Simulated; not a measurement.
# From HSE06 to G0W0: BP (honeycomb bilayer)

How far does one-shot GW move the HSE06 gap of BP (honeycomb bilayer)?

Main program and level: unnamed code; HSE06, then G0W0 on it, plane waves, PAW.

In doubt: masses and optical values from hybrid runs of this build are listed as unsure (step 3), which bears on the screening that GW takes from such a start.

### 1. Set-up

The cell holds 4 atoms: 2 B and 2 P. Its edges and angles: a = 3.192 Å, b = 3.192 Å, c = 30.200 Å, α = 90.0°, β = 90.0°, γ = 120.0°. Regions: layer 1 (BP-hc), 2 atoms (1 B and 1 P); layer 2 (BP-hc), 2 atoms (1 B and 1 P). Vacuum lies along c.

The structure was relaxed with PBEsol-D3(BJ). The runs that relaxed it are not among those shown. The Coulomb interaction is cut off across the vacuum.

### 2. HSE06 levels on the mesh and at the corners of the zone

The screened hybrid is the usual rung above semilocal functionals: a quarter of exact exchange, cut off beyond a few ångström.

This step: DFT, HSE06, plane waves, PAW; PAW set soft_1.

File input.yaml:

```yaml
crystal:
  lattice:
    - [3.1917572081, 0.0, 0.0]
    - [-1.595878604, 2.7641428249, 0.0]
    - [0.0, 0.0, 30.2]
  atoms:
    - { symbol: B, position: [0.3333333333, 0.6666666667, 0.4424604449] }
    - { symbol: P, position: [0.6666666667, 0.3333333333, 0.4434499616] }
    - { symbol: B, position: [0.6666666667, 0.3333333333, 0.5568070282] }
    - { symbol: P, position: [0.0, 0.0, 0.5575395551] }
  periodic: [true, true, false]
kpoints:
  mp_grid: { grid: [6, 6, 1] }
  band_path:
    path: [[0.0, 0.0, 0.0], [0.5, 0.0, 0.0], [0.3333333333, 0.3333333333, 0.0]]
    npoints: 1
hamiltonian:
  xc: hse06
  pseudopotentials: { kind: paw, paw: { folder: soft_1 } }
scf:
  occupations: { method: fixed }
  n_extra_bands: 5
output:
  eigenvalues: true
```

Started as:

```sh
> dft run input.yaml --threads 4 --pin off --max-ram 17510MiB --backend cpu --events-out ev --progress --plain --runs-dir out
```

Numbers of over 12 decimals in the logs are rounded to 6 here.

The program printed:

```text
scf.n_extra_bands = 5 over 8 filled bands (N_el = 16.0): the run solves 13 bands
Engine: dft, x86_64-unknown-linux-gnu
Pseudopotentials: kind: paw
Pseudopotential: B, paw, valence charge 3, recommended cutoff 420 eV (normal), soft_1/B.paw
Pseudopotential: P, paw, valence charge 5, recommended cutoff 420 eV (normal), soft_1/P.paw
Functional definition: HSE06
  parameter a = 0.25
  parameter omega = 0.11/bohr
  exchange = pbe_x - a*pbe_x_sr(omega) + a*exact_x_sr(omega)
  correlation = pbe_c
davidson cushion auto → on  (no smearing: the cushion is to keep the highest requested band from converging to the state above it; pin scf.eigensolver.cushion to override)
Crystal: 4 atoms, lattice volume = 266.439 Å³
Basis set: ecut = 420 eV, 5273 PW (Γ)
Bands: 13, of which v1, the nominal top of the filled ones, is band 8 counted from 1 (7 counted from 0)
Symmetry: 6 space group operations
Space group: P3m1 (ITA 156), of the structure as read, at distance tolerance 6.4e-5 Å
k-points: 7 of 36 (time reversal used)
Non-local potential: B, projectors of the file, l = 0: 2, l = 1: 2, l = 2: 1
Non-local potential: P, projectors of the file, l = 0: 2, l = 1: 2, l = 2: 1
PAW form: soft (Blöchl's): semilocal exchange-correlation on the pseudo side does not see the compensation charge
PAW frozen core: B, regenerated for the run's functional, and the local potential with it (the file was generated under x = pbe(κ = 0.804, μ = 0.219515), c = pbe(β = 0.066725))
PAW frozen core: P, regenerated for the run's functional, and the local potential with it (the file was generated under x = pbe(κ = 0.804, μ = 0.219515), c = pbe(β = 0.066725))
PAW one-centre angular grid: B, 110 points (default); XC on 64 Gauss nodes
PAW one-centre angular grid: P, 110 points (default); XC on 64 Gauss nodes
Initial density: superposition of atomic densities (neutral atoms: chi_scale 0, normalization atom)
Initial wavefunctions: pseudopotential atomic-orbital guess
Functional: x = pbe(κ = 0.804, μ = 0.219515), c = pbe(β = 0.066725), warm-up for x = pbe(κ = 0.804, μ = 0.219515) + 0.25 (exact − pbe) at short range (hse, ω = 0.207870 Å⁻¹), c = pbe(β = 0.066725); HSE06 as pw.x's `hse` composes it (authors' and Libxc's form: `xc: wpbeh`)
iter 1 solved again at ethr=3.07e-2 eV; its pass at ethr=1.00e-1 eV (dr2=4.92e0 eV) is discarded
SCF iter   1: F=—  HF=-1824.922316 eV  |F-HF|=—  |Δ(HF+E_count)|=         —  Δρ=3.95e-2  dr2=4.97e0  ethr=3.07e-2  ⟨swp⟩=2.9  Hψ=597  notcnv=0
preconditioner: auto → none  [insulator: Δε(μ)=0.002 eV  Ē_g=10.856 eV  n_scr=16 (ndim 8)  ℏωp=9.1 eV  f_vac=0.717]
SCF iter   2: F=—  HF=-1823.437586 eV  |F-HF|=—  |Δ(HF+E_count)|=    1.48e0  Δρ=1.51e-2  dr2=6.37e-1  ethr=3.07e-2  ⟨swp⟩=4.6  Hψ=256  notcnv=0  defer=6
SCF iter   3: F=—  HF=-1823.348991 eV  |F-HF|=—  |Δ(HF+E_count)|=   8.86e-2  Δρ=6.76e-3  dr2=4.41e-1  ethr=3.98e-3  ⟨swp⟩=6.6  Hψ=285  notcnv=0  defer=5
SCF iter   4: F=—  HF=-1823.391789 eV  |F-HF|=—  |Δ(HF+E_count)|=   4.28e-2  Δρ=5.73e-3  dr2=1.32e0  ethr=2.76e-3  ⟨swp⟩=6.0  Hψ=281  notcnv=0  defer=6  recentre
SCF iter   5: F=—  HF=-1823.292821 eV  |F-HF|=—  |Δ(HF+E_count)|=   9.90e-2  Δρ=2.05e-3  dr2=6.11e-2  ethr=2.76e-3  ⟨swp⟩=4.1  Hψ=246  notcnv=0  defer=3
SCF iter   6: F=—  HF=-1823.284480 eV  |F-HF|=—  |Δ(HF+E_count)|=   8.34e-3  Δρ=1.04e-3  dr2=9.35e-3  ethr=3.82e-4  ⟨swp⟩=3.4  Hψ=225  notcnv=0  defer=4
iter 7 solved again at ethr=2.31e-6 eV; its pass at ethr=5.85e-5 eV (dr2=3.69e-4 eV) is discarded
SCF iter   7: F=—  HF=-1823.282948 eV  |F-HF|=—  |Δ(HF+E_count)|=   1.53e-3  Δρ=2.30e-4  dr2=4.00e-4  ethr=2.31e-6  ⟨swp⟩=4.4  Hψ=539  notcnv=0  defer=3
SCF iter   8: F=—  HF=-1823.282888 eV  |F-HF|=—  |Δ(HF+E_count)|=   6.02e-5  Δρ=1.20e-4  dr2=9.14e-5  ethr=2.31e-6  ⟨swp⟩=3.9  Hψ=270  notcnv=0  defer=1
[...]
SCF 1 stopped early in 9 iterations: F = -1823.282870 eV  dr2 = 1.07e-5
  greatest PAW one-centre occupation: 0.769 electrons in one spin orbital (limit 2), on the P atom at site 1 (counted from 0), in its partial waves of l = 0
Initial density: handed on by an earlier stage of this run
Initial wavefunctions: those handed on with the density
Functional: x = pbe(κ = 0.804, μ = 0.219515) + 0.25 (exact − pbe) at short range (hse, ω = 0.207870 Å⁻¹), c = pbe(β = 0.066725); HSE06 as pw.x's `hse` composes it (authors' and Libxc's form: `xc: wpbeh`)
Exchange kernel: α = 0.2500, screened, ω = 0.2079 Å⁻¹, Wigner–Seitz truncation, v(0) = 1044.5560 eV·Å³, q-mesh 6×6×1, nearest image of the exchange supercell L = 19.15 Å, pair-density grid 15×15×128, without the augmentation charges, whose exchange is taken in its separable form by FFT convolution over the k-point mesh (sized by the pseudopotential files, 20×20×216 at the most)
Frozen-core exchange: fock
[...]
preconditioner: auto → none  [insulator: Δε(μ)=1.060 eV  Ē_g=11.854 eV  n_scr=16 (ndim 8)  ℏωp=9.1 eV  f_vac=0.729]
[...]
SCF iter   5: F=—  HF=-1824.434857 eV  |F-HF|=—  |Δ(HF+E_count)|=   1.69e-4  Δρ=6.15e-5  dr2=1.73e-4  ethr=6.66e-7  ⟨swp⟩=3.6  Hψ=303  notcnv=0  defer=2
SCF iter   6: F=—  HF=-1824.434827 eV  |F-HF|=—  |Δ(HF+E_count)|=   2.95e-5  Δρ=1.67e-5  dr2=5.32e-5  ethr=6.66e-7  ⟨swp⟩=3.6  Hψ=235  notcnv=0  defer=1
SCF iter   7: F=—  HF=-1824.435066 eV  |F-HF|=—  |Δ(HF+E_count)|=   2.39e-4  Δρ=9.39e-5  dr2=3.51e-5  ethr=4.44e-8  ⟨swp⟩=6.3  Hψ=387  notcnv=0  defer=3
SCF iter   8: F=—  HF=-1824.435061 eV  |F-HF|=—  |Δ(HF+E_count)|=   5.31e-6  Δρ=2.09e-5  dr2=1.83e-5  ethr=4.44e-8  ⟨swp⟩=4.0  Hψ=312  notcnv=0  defer=2
SCF iter   9: F=-1824.435057 eV  HF=-1824.435057 eV  |F-HF|=1.20e-8  |Δ(HF+E_count)|=   4.12e-6  Δρ=5.35e-6  dr2=3.23e-6  ethr=4.44e-8  ⟨swp⟩=4.0  Hψ=257  notcnv=0  defer=2
SCF 2 stopped early in 9 iterations: F = -1824.435057 eV  dr2 = 3.23e-6
  greatest PAW one-centre occupation: 0.764 electrons in one spin orbital (limit 2), on the P atom at site 1 (counted from 0), in its partial waves of l = 0
hybrid outer 1: dexx = +7.082e-3 eV, tail = 9.62e-6 eV
Exchange kernel: α = 0.2500, screened, ω = 0.2079 Å⁻¹, Wigner–Seitz truncation, v(0) = 1044.5560 eV·Å³, q-mesh 6×6×1, nearest image of the exchange supercell L = 19.15 Å, pair-density grid 15×15×128, without the augmentation charges, whose exchange is taken in its separable form by FFT convolution over the k-point mesh (sized by the pseudopotential files, 20×20×216 at the most)
Frozen-core exchange: fock
SCF iter   1: F=—  HF=-1824.434998 eV  |F-HF|=—  |Δ(HF+E_count)|=         —  Δρ=2.58e-5  dr2=2.56e-6  ethr=3.01e-7  ⟨swp⟩=4.3  Hψ=241  notcnv=0
preconditioner: auto → none  [insulator: Δε(μ)=1.067 eV  Ē_g=11.885 eV  n_scr=16 (ndim 8)  ℏωp=9.1 eV  f_vac=0.729]
iter 2 solved again at ethr=6.55e-10 eV; its pass at ethr=1.34e-8 eV (dr2=1.05e-7 eV) is discarded
SCF iter   2: F=—  HF=-1824.434997 eV  |F-HF|=—  |Δ(HF+E_count)|=   5.85e-7  Δρ=4.51e-6  dr2=2.97e-7  ethr=6.55e-10  ⟨swp⟩=4.0  Hψ=533  notcnv=0
SCF iter   3: F=—  HF=-1824.434998 eV  |F-HF|=—  |Δ(HF+E_count)|=   7.32e-7  Δρ=7.32e-6  dr2=1.69e-7  ethr=6.55e-10  ⟨swp⟩=5.4  Hψ=326  notcnv=0  defer=6
SCF iter   4: F=-1824.434998 eV  HF=-1824.434998 eV  |F-HF|=1.72e-8  |Δ(HF+E_count)|=   6.78e-9  Δρ=2.76e-6  dr2=2.47e-8  ethr=6.55e-10  ⟨swp⟩=4.4  Hψ=251  notcnv=0  defer=6
SCF 3 converged in 4 iterations: F = -1824.434998 eV  dr2 = 2.47e-8
hybrid outer 2: dexx = +1.095e-6 eV, tail = 5.15e-8 eV, Δε = 1.84e-3 eV (about 1.55e-4 eV left of the loop's levels)
NSCF: frozen V_eff on 3 k-points
hybrid SCF converged: 2 outer / 13 inner (+9 warm-up), last move |dexx| = 1.09e-6 eV, tail = 5.15e-8 eV
Stability not checked: this state was not tested for a lower state beside it, because the functional holds exact exchange (a hybrid, or Hartree-Fock), whose exchange loop this test does not read (fock_operator; see scf.lower_state_search)
Free energy (F): -1824.434998 eV
Frozen-core exchange: fock
Harris-Foulkes:  -1824.434998 eV  (|F-HF|=1.72e-8)
Internal energy: -1824.434998 eV  (E = F + TS)
E sigma→0 (E₀):  -1824.434998 eV
Fermi energy:    -5.411898 eV
--- Per-component energies (eV) ---
  E_band       = -197.538259
  E_kinetic    = 236.549461
  E_local      = -14617.973227  (includes V_loc(G=0)·N_el)
  E_nonlocal   = 80.082920
  E_hartree    = 7169.467690
  E_xc         = -171.159018
  E_vxc        = -160.791101  (∫ρ·V_xc dr)
  E_exx        = -26.776792  (= α·E_x^exact, valence–valence)
  E_paw        = -1286.489676  (= ΣΔE_a)
  E_vpaw       = -20.787356  (= ΣTr[D̂ρ^β])
  E_aug_tail   = 0.000010  (compensation charges beyond the density's cutoff)
  E_ewald      = 6792.040052
  E_core_change = -0.176417  (= ΣΔE_core)
  E_smearing   = -0.000000  (= −TS)
  E_closure    = -0.000000  (closes the sum)
  Σ components = -1824.434998   (vs F -1824.434998, Δ=4.55e-13)
--- Band table (eV; the first three rows and the last of 7) ---
  k-point 0: bands = [... 4 lower, -7.6794, -7.6794, -7.3820, -7.3820, -1.1476, -0.4489, -0.0470, -0.0470, ... 1 higher]
  k-point 1: bands = [... 4 lower, -9.3318, -8.8621, -8.4257, -8.1147, -0.8401, -0.6173, -0.3426, 0.1049, ... 1 higher]
  k-point 2: bands = [... 4 lower, -9.4843, -9.1629, -9.0276, -7.4113, -1.8873, -1.6614, -1.2183, -0.5755, ... 1 higher]
  k-point 6: bands = [... 4 lower, -12.7821, -12.4852, -5.9179, -5.4119, -4.3449, -3.6575, 1.3777, 1.8172, ... 1 higher]
  the weakly bound empty levels are not read free of the cell's end (exact_exchange)
```

Elapsed: 18 s, on 4 threads of Intel Xeon 6975P-C (Granite Rapids), shared host; peak memory 1.1 GiB; 66 s of CPU time.

In the SCF lines HF is the Harris–Foulkes energy and dr2 the Hartree energy of the density residual, in eV; the loop may stop once dr2 is under the threshold and the program's other checks hold. Hψ counts applications of the Hamiltonian.

This step gave:

```
gap                             : 1.067 eV
valence top at                  : K
conduction bottom at            : K
least direct gap                : 1.067 eV
cell height                     : 30.2 Å
thickness between outer atoms   : 3.475 Å
ionisation potential (top face) : 5.565 eV
electron affinity (top face)    : 4.498 eV
exact-exchange fraction         : 0.25
```

The gap is direct, at (0.333, 0.333, 0.000).

### 3. One-shot GW

Now the one-shot GW correction: screening in the RPA, then the self-energy of the levels asked for. This step takes PAW set soft_1 files.

This step: G0W0 on HSE06, plane waves, PAW; PAW set soft_1.

input.yaml, the sections that differ from step 2:

```yaml
kpoints:
  mp_grid: { grid: [6, 6, 1] }
scf:
  occupations: { method: fixed }
gw:
  n_empty_bands: 182
  ecut_chi: 45
  qp_bands: [v2, c2]
  qp_kpoints: band_edges
  screening: { model: contour_deformation }
# crystal, hamiltonian: as in step 2
# output: removed
```

The program printed:

```text
[...]
Crystal: 4 atoms, lattice volume = 266.439 Å³
Basis set: ecut = 420 eV, 5273 PW (Γ)
Bands: 12, of which v1, the nominal top of the filled ones, is band 8 counted from 1 (7 counted from 0)
[... 1 set-up line as in the run before ...]
[...]
k-points: 7 of 36 (time reversal used)
[...]
SCF iter   9: F=-1823.282874 eV  HF=-1823.282876 eV  |F-HF|=2.05e-6  |Δ(HF+E_count)|=   5.52e-6  Δρ=2.74e-5  dr2=3.37e-6  ethr=3.36e-7  ⟨swp⟩=3.6  Hψ=232  notcnv=0
SCF 1 stopped early in 9 iterations: F = -1823.282874 eV  dr2 = 3.37e-6
[...]
Frozen-core exchange: fock
SCF iter   1: F=—  HF=-1824.434210 eV  |F-HF|=—  |Δ(HF+E_count)|=         —  Δρ=2.33e-3  dr2=1.40e-2  ethr=2.11e-7  ⟨swp⟩=12.4  Hψ=707  notcnv=0
[...]
SCF iter   9: F=-1824.435056 eV  HF=-1824.435056 eV  |F-HF|=1.24e-9  |Δ(HF+E_count)|=   3.48e-6  Δρ=5.28e-6  dr2=3.10e-6  ethr=6.26e-8  ⟨swp⟩=3.4  Hψ=226  notcnv=0  defer=1
SCF 2 stopped early in 9 iterations: F = -1824.435056 eV  dr2 = 3.10e-6
[...]
hybrid outer 1: dexx = +7.201e-3 eV, tail = 9.95e-6 eV
[...]
Frozen-core exchange: fock
SCF iter   1: F=—  HF=-1824.434998 eV  |F-HF|=—  |Δ(HF+E_count)|=         —  Δρ=2.60e-5  dr2=2.60e-6  ethr=3.11e-7  ⟨swp⟩=3.4  Hψ=222  notcnv=0
[...]
SCF iter   4: F=-1824.434998 eV  HF=-1824.434998 eV  |F-HF|=1.70e-8  |Δ(HF+E_count)|=   8.60e-9  Δρ=2.74e-6  dr2=2.44e-8  ethr=7.36e-10  ⟨swp⟩=3.6  Hψ=226  notcnv=0  defer=4
SCF 3 converged in 4 iterations: F = -1824.434998 eV  dr2 = 2.44e-8
[...]
NSCF: frozen V_eff on 7 k-points
Exchange-term sweep: 0 of 7 (spin, k) points
Exchange-term sweep: 1 of 7 (spin, k) points
Exchange-term sweep: 2 of 7 (spin, k) points
Exchange-term sweep: 3 of 7 (spin, k) points
Exchange-term sweep: 4 of 7 (spin, k) points
Exchange-term sweep: 5 of 7 (spin, k) points
Exchange-term sweep: 6 of 7 (spin, k) points
Exchange-term sweep: 7 of 7 (spin, k) points
G₀W₀ screening: q 1/7
[... further progress lines ...]
[...]
Free energy (F): -1824.434998 eV
Frozen-core exchange: fock
[...]
Internal energy: -1824.434998 eV  (E = F + TS)
E sigma→0 (E₀):  -1824.434998 eV
Fermi energy:    -5.411902 eV
[...]
--- Band table (eV; the first three rows and the last of 7) ---
[...]
the weakly bound empty levels are not read free of the cell's end (exact_exchange)
  guard bands above this table: 2 of the run's 12 bands. The solve was not asked for them (output.publish_guard_bands: true or output.eigenvalues: true publishes all)
--- G₀W₀: contour deformation, 6 samples at zero and on the imaginary axis and 2 off it, 36 q-points, 182 empty bands' worth ---
  eigenvalues of the whole cell's RPA ε∞ on this k-mesh (on a slab, of 1 + 4πα/V) = 1.1730, 4.4261, 4.4261; static W/v taken at q = 0 is 0.431455
  gw.qp_kpoints: band_edges: 5 of 7 stored k-points solved, in 1 pass; an edge of the gap read off the rows below is read off those points alone
    valence top: of the k-points left out ik 2 came nearest to being solved in a further pass, in band 8 (counted from 1, as in the quasiparticle table): it holds the edge there only if its correction is more favourable than any solved in that band by at least 1.727 eV; those differ by 0.272 eV
    conduction bottom: of the k-points left out ik 2 came nearest to being solved in a further pass, in band 9 (counted from 1, as in the quasiparticle table): it holds the edge there only if its correction is more favourable than any solved in that band by at least 1.988 eV; those differ by 0.510 eV
    ik  band        ε_KS         Σx   Σc(E_QP)       V_xc       Z   E_QP_lin       E_QP  E_QP is
     0     7     -7.3820   -17.9291     2.4375   -15.8086  0.7194    -7.0695    -7.0649  root
     0     8     -7.3820   -17.9291     2.4375   -15.8086  0.7194    -7.0695    -7.0649  root
     0     9     -1.1476    -1.9991    -2.4394    -4.4000  0.7944    -1.1860    -1.1861  root
     0    10     -0.4489    -0.8594    -1.6793    -2.4356  0.8312    -0.5514    -0.5519  root
     1     7     -8.4257   -17.9034     2.6032   -15.6134  0.7072    -8.1173    -8.1125  root
     1     8     -8.1147   -17.9143     2.5858   -15.6364  0.7110    -7.8111    -7.8067  root
     1     9     -0.8401    -6.4528    -3.8316   -10.7562  0.7277    -0.3538    -0.3683  root
     1    10     -0.6173    -4.2250    -3.1416    -7.6056  0.7581    -0.3754    -0.3784  root
     3     7     -7.2135   -13.6690     1.5139   -12.2333  0.6911    -7.1356    -7.1352  root
     3     8     -6.4091   -13.5431     1.2131   -12.3975  0.7102    -6.3419    -6.3416  root
     3     9     -3.6259    -7.2648    -3.0765   -10.7173  0.7266    -3.2419    -3.2499  root
     3    10     -3.1551    -7.3225    -3.1981   -10.9238  0.7202    -2.7419    -2.7519  root
     5     7     -7.5589   -13.4991     1.6152   -11.9557  0.6817    -7.4875    -7.4871  root
     5     8     -6.2272   -13.6993     1.1377   -12.6365  0.7128    -6.1525    -6.1522  root
     5     9     -3.2984    -7.2456    -3.1981   -10.8386  0.7199    -2.8945    -2.9035  root
     5    10     -2.4416    -7.5358    -3.4708   -11.4138  0.6973    -2.0272    -2.0345  root
     6     7     -5.9179   -13.0834     0.6816   -12.4731  0.7215    -5.8468    -5.8466  root
     6     8     -5.4119   -13.7758     0.9133   -12.9074  0.7213    -5.3672    -5.3671  root
     6     9     -4.3449    -7.3576    -2.8795   -10.6685  0.7226    -3.9031    -3.9135  root
     6    10     -3.6575    -8.0477    -2.8680   -11.3488  0.7233    -3.2140    -3.2244  root
```

It took 51 s on 4 threads; peak memory 1.4 GiB; 3 min of CPU time.

This step gave:

```yaml
bands_summed: 190
plane_waves_in_the_screening_matrix: 183
q_points_in_the_mesh: 36
g0w0_gap_on_the_mesh: 1.454 eV
k_of_the_valence_top: 0.3333, 0.3333, 0
k_of_the_conduction_bottom: 0.3333, 0.3333, 0
starting_gap_on_the_mesh: 1.067 eV
z_at_the_valence_top: 0.7213
z_at_the_conduction_bottom: 0.7226
least_direct_g0w0_gap_on_the_computed_points: 1.454 eV
```

The gap on the mesh goes from 1.07 eV to 1.45 eV, a correction of +0.39 eV. Between the two edge states, bare exchange in place of the xc potential would open the gap by 4.18 eV, and correlation takes back 3.79 eV.

Limits: finite bands, cutoff and mesh; coarse mesh for a sheet. v1 is the top filled band, c1 the lowest empty one. The levels before and after the correction (eV, zero at the valence-band top of each column):

```tsv
	conduction bottom	valence top
HSE06	1.07	0.00
G0W0	1.45	0.00
```

```tsv
	level	occupation	energy (eV)
HSE06	(0.333 0.333 0) v2	2	-0.506
HSE06	(0.333 0.333 0) v1	2	0.000
HSE06	(0.333 0.333 0) c1	0	1.067
HSE06	(0.333 0.333 0) c2	0	1.754
G0W0	(0.333 0.333 0) v2	2	-0.480
G0W0	(0.333 0.333 0) v1	2	0.000
G0W0	(0.333 0.333 0) c1	0	1.454
G0W0	(0.333 0.333 0) c2	0	2.143
```

How the two edges are built up, in eV (the quasiparticle level is the starting level plus Σx plus Σc less Vxc):

```tsv
run	edge	start	Σx	Σc	Vxc	Z	QP
G0W0	valence top	-5.41	-13.78	0.91	-12.91	0.72	-5.37
G0W0	conduction bottom	-4.34	-7.36	-2.88	-10.67	0.72	-3.91
```

For a hybrid start, Vxc holds its share of exact exchange.

### 4. Outcome

```json
{
  "HSE06 gap": "1.07 eV, direct",
  "G0W0 gap on the mesh": "1.45 eV, from k = (0.333, 0.333, 0.000) to k = (0.333, 0.333, 0.000)",
  "GW settings": "6×6×1 mesh, 182 empty bands, screening to 45 eV, PAW set soft_1 files",
  "known limits": "not at the basis limit; coarse mesh for a sheet"
}
```

G0W0 changes the gap by +0.39 eV, from 1.07 eV to 1.45 eV on the mesh: the valence edge shifts by +0.04 eV and the conduction edge by +0.43 eV on the run's own scale; in a sheet such absolute shifts are far from their band limit. Z is 0.72 and 0.72 at the edges, as usual for well-defined quasiparticles. The GW step took 51 s, about 2.8 times the 18 s of the HSE06 step. Bands and cutoff are finite, so the gap is not at the basis limit. The miss can reach some tenths of an eV and take either sign; the mesh is an error of its own. The mesh in the plane is coarse for a sheet; gap and any exciton binding can still move on denser ones.

[Paths, hosts, dates, memory and timing lines, banners, echoed tables and standing remarks are left out of the program output.]

[Logs are printed without paths, hosts, clocks, repeated set-up lines and the standing remarks that a program may print on its own settings, such as how far it seeks lower states.]

[Runs of the session that timed out or met a known fault of the program may be left out.]

[Cells called generated may have been cut or substituted from an entry of the Crystallography Open Database or the Materials Project.]

[Hosts, paths, dates, database ids (printed as entryN), source tags and the programs' standing remarks are cut or masked in the printed files.]
